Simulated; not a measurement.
# (ZnTe)2(CdSe)2 [001] superlattice, started as zinc blende: from the cell to its phonons

Task: relax (ZnTe)2(CdSe)2 [001] superlattice, started as zinc blende, then find its harmonic phonons.

Calculated with an electronic-structure code; DFT PBEsol, scalar-relativistic, plane waves, PAW.

Report form: the programs' logs are mostly left out.

The structure was built from a prototype and need not be the compound's stable phase.

In doubt: the program warns that the response may not be converged on this k-mesh (step 6), which bears on the force constants and all frequencies.

### Step 1. The structure

The structure is orthorhombic, space group Pmm2 (No. 25). Conventional cell: a = 4.296 Å, b = 4.296 Å, c = 12.150 Å, α = 90.00°, β = 90.00°, γ = 90.00°. Nearest to Cd lie 2 Te at 2.63 Å and 2 Se at 2.63 Å. Nearest to Cd lie 4 Se at 2.63 Å. Nearest to Se lie 4 Cd at 2.63 Å. Nearest to Se lie 2 Cd at 2.63 Å and 2 Zn at 2.63 Å. Nearest to Te lie 4 Zn at 2.63 Å. Nearest to Te lie 2 Cd at 2.63 Å and 2 Zn at 2.63 Å. Farther neighbours and most contacts between anions are not listed.

### Step 2. Rough relaxation

A rough relaxation comes first, because large forces or stress need no tight tolerances yet.

input.yaml reads:

```yaml
crystal:
  lattice:
    - [3.0375, 3.0375, 0.0]
    - [-3.0375, 3.0375, 0.0]
    - [0.0, 0.0, 12.15]
  atoms:
    - { symbol: Cd, position: [0.0, 0.0, 0.5] }
    - { symbol: Cd, position: [0.5, 0.5, 0.75] }
    - { symbol: Se, position: [0.5, 0.0, 0.625] }
    - { symbol: Se, position: [0.0, 0.5, 0.875] }
    - { symbol: Te, position: [0.5, 0.0, 0.125] }
    - { symbol: Te, position: [0.0, 0.5, 0.375] }
    - { symbol: Zn, position: [0.0, 0.0, 0.0] }
    - { symbol: Zn, position: [0.5, 0.5, 0.25] }
kpoints:
  mp_grid: { grid: [6, 6, 2] }
hamiltonian:
  xc: pbesol
scf:
  occupations: { method: gaussian, width: 0.1 }
output:
  forces: true
  stress: true
  eigenvalues: true
relax:
  adjacent_minimum: "off"
  f_tol: 0.05
  max_steps: 80
  cell: { stress_tol: 0.5 }
```

Launch:

```console
dft run input.yaml --threads 8 --pin off --max-ram 14336MiB --backend cpu --events-out ev --progress --plain --runs-dir out
```

Run time: 31 s. Hardware: 8 threads of Arm Neoverse V2, shared host; peak memory 1.2 GiB; 4 min of CPU time.

The steps of the relaxation:

| step | energy less that of the first step (eV) | largest force component (eV/Å) | pressure (GPa) | volume (Å³) |
| --- | --- | --- | --- | --- |
| 1 | 0.0000 | 1.2581 | 0.48 | 224.20 |
| 2 | -0.2228 | 0.5355 | -0.59 | 226.58 |
| 3 | -0.2396 | 0.4078 | 0.24 | 222.88 |
| 4 | -0.2561 | 0.0480 | -0.02 | 223.92 |
| 5* | -0.2560 | 0.0480 | -0.02 | 223.92 |

Relaxation steps marked * repeat the geometry before them on a plane-wave basis chosen anew for their cell, so energy and pressure can jump there.

Forces are held to the 4 operations that the run works with; a distortion that breaks them can't arise in this run.

| conventional cell, symmetrised | before | after | change |
| --- | --- | --- | --- |
| a (Å) | 4.296 | 4.283 | -0.3 % |
| b (Å) | 4.296 | 4.306 | +0.2 % |
| c (Å) | 12.150 | 12.140 | -0.1 % |
| volume (Å³/atom) | 28.03 | 27.99 | -0.1 % |

The atoms that moved most (Å, as changes of fractional coordinates times the final cell):

| atom | dx | dy | dz | length |
| --- | --- | --- | --- | --- |
| Te6 | 0.000 | 0.000 | -0.148 | 0.148 |
| Cd2 | 0.000 | 0.000 | 0.132 | 0.132 |
| Se4 | 0.000 | 0.000 | 0.131 | 0.131 |
| Te5 | 0.000 | 0.000 | -0.123 | 0.123 |
| Zn8 | 0.000 | 0.000 | -0.119 | 0.119 |
| Cd1 | 0.000 | 0.000 | 0.115 | 0.115 |
| Se3 | 0.000 | 0.000 | 0.110 | 0.110 |
| Zn7 | 0.000 | 0.000 | -0.097 | 0.097 |

This step gave:

```yaml
pressure: -0.02349 GPa
volume_per_atom: 27.99 Å³
gap_on_the_k_mesh: 0.5596 eV
direct_gap_on_mesh: 0.5596 eV
```

In this step the volume went from 28.03 to 27.99 Å³/atom.

### Step 3. Bringing the structure to rest

The cell and atoms are relaxed, since residual forces and stress would shift the frequencies.

input.yaml reads:

```yaml
crystal:
  lattice:
    - [3.0450471109, 3.0450471109, 0.0]
    - [-3.0287228528, 3.0287228528, 0.0]
    - [0.0, 0.0, 12.1397065217]
  atoms:
    - { symbol: Cd, position: [0.0, 0.0, 0.5094376737] }
    - { symbol: Cd, position: [0.5, 0.5, 0.7608571108] }
    - { symbol: Se, position: [0.5, 0.0, 0.6340292859] }
    - { symbol: Se, position: [0.0, 0.5, 0.8857915107] }
    - { symbol: Te, position: [0.5, 0.0, 0.1148647497] }
    - { symbol: Te, position: [0.0, 0.5, 0.3628104368] }
    - { symbol: Zn, position: [0.0, 0.0, -0.0079678043] }
    - { symbol: Zn, position: [0.5, 0.5, 0.2401770367] }
kpoints:
  mp_grid: { grid: [8, 8, 4] }
hamiltonian:
  xc: pbesol
scf:
  occupations: { method: gaussian, width: 0.02 }
output:
  forces: true
  stress: true
  eigenvalues: true
relax:
  adjacent_minimum: "off"
  f_tol: 0.005
  max_steps: 80
  cell: { stress_tol: 0.05 }
```

Elapsed: 70 s, on 8 threads; peak memory 1.6 GiB; 9.1 min of CPU time.

Relaxation path:

| step | energy less that of the first step (eV) | largest force component (eV/Å) | pressure (GPa) | volume (Å³) |
| --- | --- | --- | --- | --- |
| 1 | 0.0000 | 0.0454 | -0.03 | 223.92 |
| 2 | -0.0004 | 0.0512 | 0.04 | 223.65 |
| 3 | -0.0008 | 0.0094 | 0.00 | 223.77 |
| 4 | -0.0008 | 0.0023 | 0.00 | 223.80 |
| 5* | -0.0008 | 0.0023 | 0.00 | 223.80 |

Relaxation steps marked * repeat the geometry before them on a plane-wave basis chosen anew for their cell, so energy and pressure can jump there.

Forces are held to the 4 operations that the run works with; a distortion that breaks them can't arise in this run.

| conventional cell, symmetrised | before | after | change |
| --- | --- | --- | --- |
| a (Å) | 4.283 | 4.276 | -0.2 % |
| b (Å) | 4.306 | 4.299 | -0.2 % |
| c (Å) | 12.140 | 12.174 | +0.3 % |
| volume (Å³/atom) | 27.99 | 27.97 | -0.1 % |

Numbers from this step:

```
pressure           : -0.001570 GPa
gap on the k-mesh  : 0.5594 eV
volume per atom    : 27.97 Å³
direct gap on mesh : 0.5594 eV
```

In this step the volume went from 27.99 to 27.97 Å³/atom.

### Step 4. Tight relaxation

Phonons need a cell at rest on their own settings, so the relaxation is repeated with tight tolerances on forces and stress, using the mesh and the filling of the phonon run that follows.

input.yaml reads:

```yaml
crystal:
  lattice:
    - [3.0401923697, 3.0401923697, 0.0]
    - [-3.0234115683, 3.0234115683, 0.0]
    - [0.0, 0.0, 12.1738391615]
  atoms:
    - { symbol: Cd, position: [0.0, 0.0, 0.5089720069] }
    - { symbol: Cd, position: [0.5, 0.5, 0.7604754598] }
    - { symbol: Se, position: [0.5, 0.0, 0.6340805361] }
    - { symbol: Se, position: [0.0, 0.5, 0.8861484201] }
    - { symbol: Te, position: [0.5, 0.0, 0.1152354002] }
    - { symbol: Te, position: [0.0, 0.5, 0.3631293458] }
    - { symbol: Zn, position: [0.0, 0.0, -0.0082111451] }
    - { symbol: Zn, position: [0.5, 0.5, 0.2401699762] }
kpoints:
  mp_grid: { grid: [8, 8, 4] }
hamiltonian:
  xc: pbesol
scf:
  occupations: { method: fixed }
output:
  forces: true
  stress: true
  eigenvalues: true
relax:
  adjacent_minimum: "off"
  f_tol: 0.001
  max_steps: 60
  cell: { stress_tol: 0.01 }
```

The job ended after 61 s (8 threads; peak memory 1.6 GiB).

Little changed from the start: no atom moved by 0.005 Å and no cell edge by 0.1 %.

This step gave:

- pressure: -1.06e-4 GPa
- gap on the k-mesh: 0.5593 eV
- direct gap on mesh: 0.5593 eV

The largest force component left is 0.36 meV/Å and the pressure is 0.000 GPa, within the tolerances set. The cell now holds 27.97 Å³/atom.

### Step 5. Zone-centre response

The zone centre is the only wavevector solved here; it holds the modes that light can see, as far as symmetry allows. The response to a homogeneous field gives the Born charges and the dielectric tensor, and its change with displacement the Raman tensors.

input.yaml reads:

```yaml
crystal:
  lattice:
    - [3.0399461428, 3.0399461428, 0.0]
    - [-3.0230571103, 3.0230571103, 0.0]
    - [0.0, 0.0, 12.1759192293]
  atoms:
    - { symbol: Cd, position: [0.0, 0.0, 0.5089443613] }
    - { symbol: Cd, position: [0.5, 0.5, 0.7604870033] }
    - { symbol: Se, position: [0.5, 0.0, 0.6340939911] }
    - { symbol: Se, position: [0.0, 0.5, 0.8861488653] }
    - { symbol: Te, position: [0.5, 0.0, 0.1152325871] }
    - { symbol: Te, position: [0.0, 0.5, 0.3631075953] }
    - { symbol: Zn, position: [0.0, 0.0, -0.008180515] }
    - { symbol: Zn, position: [0.5, 0.5, 0.2401661115] }
kpoints:
  mp_grid: { grid: [8, 8, 4] }
hamiltonian:
  xc: pbesol
scf:
  occupations: { method: fixed }
output:
  eigenvalues: true
phonons:
  method: dfpt
  dielectric: true
  rigid_motions: translations
  raman: true
```

Run time: 14 min. Hardware: 8 threads; peak memory 10 GiB.

The run ended with an error after its SCF cycle had converged; no result of it is taken.

The program's message: “memory limit exceeded: the `dfpt response` phase needs 18.74 GiB against the run's memory maximum of 14.00 GiB; largest carriers: field second order 7.26 GiB, field directions in a basis 4.50 GiB, scf …”

### Step 6. Zone-centre response

The zone centre is the only wavevector solved here; it holds the modes that light can see, as far as symmetry allows. The response to a homogeneous field gives the Born charges and the dielectric tensor.

Edit input.yaml of step 5 so:

```diff
@@ -26,2 +26 @@
   rigid_motions: translations
-  raman: true
```

It took 13 min on 8 threads; peak memory 10 GiB.

Numbers from this step:

```yaml
sum_rule_residual_before_enforcement: 2.73e-4 eV/Å²
miss_of_the_charge_sum_rule: 0.009768 e
estimated_error_of_the_dielectric_tensor: 0.4504
estimated_error_of_the_born_charges: 0.1585 e
point_group: mm2
highest_optical_mode_at_the_zone_centre_no_lo_to_term: 198.3 cm⁻¹
lowest_optical_zone_centre_mode: 36.95 cm⁻¹
mean_high_frequency_dielectric_constant: 8.673
largest_born_charge_third_of_the_trace: -2.329 e
mean_static_dielectric_constant: 11.73
top_of_the_zone_centre_spectrum_with_the_field: 204.4 cm⁻¹
```

Without the LO-TO term. Patterns of degenerate modes are one choice out of their space. The modes at Γ (shares of kinetic energy by element, %):

| mode | frequency (cm⁻¹) | symmetry | Cd % | Se % | Te % | Zn % |
| --- | --- | --- | --- | --- | --- | --- |
| 1 | 0.0 | acoustic | 29 | 21 | 33 | 17 |
| 2 | 0.0 | acoustic | 29 | 21 | 33 | 17 |
| 3 | 0.0 | acoustic | 29 | 21 | 33 | 17 |
| 4 | 37.0 | B2 | 54 | 23 | 13 | 10 |
| 5 | 37.4 | B1 | 57 | 11 | 29 | 3 |
| 6 | 41.8 | B1 | 34 | 18 | 27 | 21 |
| 7 | 42.5 | B2 | 35 | 15 | 30 | 19 |
| 8 | 52.0 | B2 | 18 | 5 | 45 | 32 |
| 9 | 52.5 | B1 | 2 | 28 | 16 | 54 |
| 10 | 88.3 | A1 | 37 | 18 | 33 | 12 |
| 11 | 89.7 | A1 | 31 | 18 | 36 | 16 |
| 12 | 147.2 | B1 | 45 | 0 | 55 | 0 |
| 13 | 151.6 | A1 | 34 | 14 | 49 | 4 |
| 14 | 159.1 | A1 | 29 | 30 | 12 | 29 |
| 15 | 170.0 | B2 | 34 | 61 | 2 | 3 |
| 16 | 172.1 | B1 | 31 | 62 | 0 | 7 |
| 17 | 174.2 | A1 | 25 | 44 | 9 | 21 |
| 18 | 177.0 | B2 | 20 | 46 | 13 | 21 |
| 19 | 177.3 | B1 | 1 | 9 | 32 | 58 |
| 20 | 180.6 | B2 | 6 | 16 | 34 | 44 |
| 21 | 182.0 | B2 | 4 | 12 | 29 | 54 |
| 22 | 184.5 | B1 | 2 | 50 | 8 | 39 |
| 23 | 196.1 | A1 | 10 | 21 | 20 | 49 |
| 24 | 198.3 | A1 | 6 | 35 | 7 | 52 |

Displacements in mode 4 (37.0 cm⁻¹), the largest set to 1:
```
Cd1  1.00  1.00  0.00
Cd2 -0.22 -0.22  0.00
Se3  0.79  0.79  0.00
Se4 -0.18 -0.18  0.00
Te5 -0.28 -0.28  0.00
Te6 -0.39 -0.39  0.00
Zn7 -0.28 -0.28  0.00
Zn8 -0.49 -0.49  0.00
```

Displacements in mode 20 (180.6 cm⁻¹), the largest set to 1:
```
Cd1  0.28  0.28  0.00
Cd2 -0.21 -0.21  0.00
Se3 -0.55 -0.55  0.00
Se4  0.43  0.43  0.00
Te5 -0.61 -0.61  0.00
Te6  0.52  0.52  0.00
Zn7  1.00  1.00  0.00
Zn8 -0.78 -0.78  0.00
```

Before it was imposed, the acoustic sum rule was missed by 2.7e-4 eV/Å² and the charge sum rule by 0.0098 e. Small misses are needed for a sound result but don't prove that mesh and cutoff are converged. The lowest optical mode is real, 37.0 cm⁻¹.

The log warns of the k mesh: “the force constants stand on the 8×8×4 k-mesh, whose period is 8.27 times the interband length at k = (0.0000, 0.0000, 0.0000), direct gap 0.559 eV, under 14: take them and everything formed from them as unconverged”.

### Step 7. Another isotope, element Cd, natural mass 112.414 amu

An isotope changes the mass and not the force constants, so no new electronic calculation is needed; the shifts show which modes move this element.

The same force constants with the mass of Cd changed from 112.414 to 115.905 u (phonopy, no LO-TO term). Both lists are sorted by frequency; levels can cross, so a row need not hold one and the same mode. Modes under 3 cm⁻¹ are left out. Isotope shifts, by row:

| q | rank | natural mass (cm⁻¹) | changed mass (cm⁻¹) |
| --- | --- | --- | --- |
| 0 0 0 | 4 | 36.95 | 36.65 |
| 0 0 0 | 5 | 37.43 | 37.11 |
| 0 0 0 | 6 | 41.81 | 41.6 |
| 0 0 0 | 7 | 42.52 | 42.29 |
| 0 0 0 | 8 | 52.02 | 51.88 |
| 0 0 0 | 9 | 52.45 | 52.43 |
| 0 0 0 | 10 | 88.3 | 87.8 |
| 0 0 0 | 11 | 89.7 | 89.28 |
| 0 0 0 | 12 | 147.2 | 146.3 |
| 0 0 0 | 13 | 151.6 | 150.7 |
| 0 0 0 | 14 | 159.1 | 158.4 |
| 0 0 0 | 15 | 170 | 169.1 |
| 0 0 0 | 16 | 172.1 | 171.3 |
| 0 0 0 | 17 | 174.2 | 173.5 |
| 0 0 0 | 18 | 177 | 176.5 |
| 0 0 0 | 19 | 177.3 | 177.3 |
| 0 0 0 | 20 | 180.6 | 180.4 |
| 0 0 0 | 21 | 182 | 181.9 |
| 0 0 0 | 22 | 184.5 | 184.5 |
| 0 0 0 | 23 | 196.1 | 195.8 |
| 0 0 0 | 24 | 198.3 | 198.2 |

A mode of this element alone would shift by -1.52 %. The highest zone-centre frequency without the field goes from 198.3 to 198.2 cm⁻¹ (-0.1 %). The product of the frequency ratios over all optical modes at Γ is 0.925; the product rule, (m/m′)^(3k/2) (M′/M)^(3/2) with k = 2 such atoms and M the mass of the cell, gives 0.925.

### Step 8. Another isotope, element Se, natural mass 78.971 amu

The same for Se, from 78.97 to 81.92 u.

A mode of this element alone would shift by -1.81 %. The highest zone-centre frequency without the field goes from 198.3 to 197.2 cm⁻¹ (-0.6 %). The product of the frequency ratios over all optical modes at Γ is 0.907; the product rule, (m/m′)^(3k/2) (M′/M)^(3/2) with k = 2 such atoms and M the mass of the cell, gives 0.906.

### Step 9. Isotope substitution, element Te, natural mass 127.6 amu

The same for Te, from 127.60 to 129.91 u.

A mode of this element alone would shift by -0.89 %. The highest zone-centre frequency without the field goes from 198.3 to 198.2 cm⁻¹ (-0.1 %). The product of the frequency ratios over all optical modes at Γ is 0.957; the product rule, (m/m′)^(3k/2) (M′/M)^(3/2) with k = 2 such atoms and M the mass of the cell, gives 0.956.

### Step 10. Isotope substitution, element Zn, natural mass 65.38 amu

The same for Zn, from 65.38 to 67.92 u.

The same force constants with the mass of Zn changed from 65.380 to 67.925 u (phonopy, no LO-TO term). Both lists are sorted by frequency; levels can cross, so a row need not hold one and the same mode. Modes under 3 cm⁻¹ are left out. Isotope shifts, by row:

| q | rank | natural mass (cm⁻¹) | changed mass (cm⁻¹) |
| --- | --- | --- | --- |
| 0 0 0 | 4 | 36.95 | 36.88 |
| 0 0 0 | 5 | 37.43 | 37.41 |
| 0 0 0 | 6 | 41.81 | 41.64 |
| 0 0 0 | 7 | 42.52 | 42.36 |
| 0 0 0 | 8 | 52.02 | 51.71 |
| 0 0 0 | 9 | 52.45 | 51.9 |
| 0 0 0 | 10 | 88.3 | 88.09 |
| 0 0 0 | 11 | 89.7 | 89.43 |
| 0 0 0 | 12 | 147.2 | 147.2 |
| 0 0 0 | 13 | 151.6 | 151.4 |
| 0 0 0 | 14 | 159.1 | 158.2 |
| 0 0 0 | 15 | 170 | 169.8 |
| 0 0 0 | 16 | 172.1 | 171.8 |
| 0 0 0 | 17 | 174.2 | 173.4 |
| 0 0 0 | 18 | 177 | 175.4 |
| 0 0 0 | 19 | 177.3 | 176.1 |
| 0 0 0 | 20 | 180.6 | 179 |
| 0 0 0 | 21 | 182 | 180.4 |
| 0 0 0 | 22 | 184.5 | 183.2 |
| 0 0 0 | 23 | 196.1 | 194.3 |
| 0 0 0 | 24 | 198.3 | 196.5 |

A mode of this element alone would shift by -1.89 %. The highest zone-centre frequency without the field goes from 198.3 to 196.5 cm⁻¹ (-0.9 %). The product of the frequency ratios over all optical modes at Γ is 0.901; the product rule, (m/m′)^(3k/2) (M′/M)^(3/2) with k = 2 such atoms and M the mass of the cell, gives 0.901.

### Step 11. What came out

| Property | Result |
| --- | --- |
| space group after relaxation (within 0.01 Å) | Pmm2 |
| volume per atom | 28.0 Å³ |
| gap on the k-mesh | 0.559 eV |
| highest optical mode at the zone centre (no LO-TO term) | 198 cm⁻¹ |
| top of the zone-centre spectrum with the field | 204 cm⁻¹ |
| lowest optical zone-centre mode | 37.0 cm⁻¹ |
| mean high-frequency dielectric constant | 8.67 |
| mean static dielectric constant | 11.7 |
| largest Born charge (third of the trace) | -2.33 e |
| imaginary modes at Γ (the only wavevector solved) | none |

In words: The structure is stable against zone-centre distortions, since no mode there is imaginary; other wavevectors were not solved, so zone-boundary instabilities are untested. Without the field, the optical modes at Γ span 37 to 198 cm⁻¹. No dispersion was computed. With the macroscopic field of the longitudinal modes the top of the zone-centre spectrum lies at 204 cm⁻¹, against 198 cm⁻¹ without it. Lattice motion raises the mean dielectric constant from 8.673 to 11.73. The strongest infrared line is at 174 cm⁻¹. With the field response the log warns that the k mesh is coarse for the force constants too, so the frequencies may not be converged. In at least one run the field response is not settled by the k meshes in reach, so its dielectric tensor, Born charges and longitudinal modes are rough. Spin-orbit coupling is left out, which can matter for the heavy elements here. The starting cell was built on a prototype and not taken from a measurement, so the phase need not exist. These are harmonic frequencies at zero temperature: anharmonic shifts, linewidths and thermal expansion are left out.

[Logs are printed without paths, hosts, clocks, repeated set-up lines and the standing remarks that a program may print on its own settings, such as how far it seeks lower states.]

[Hosts, paths, dates, database ids (printed as entryN), source tags and the programs' standing remarks are cut or masked in the printed files.]
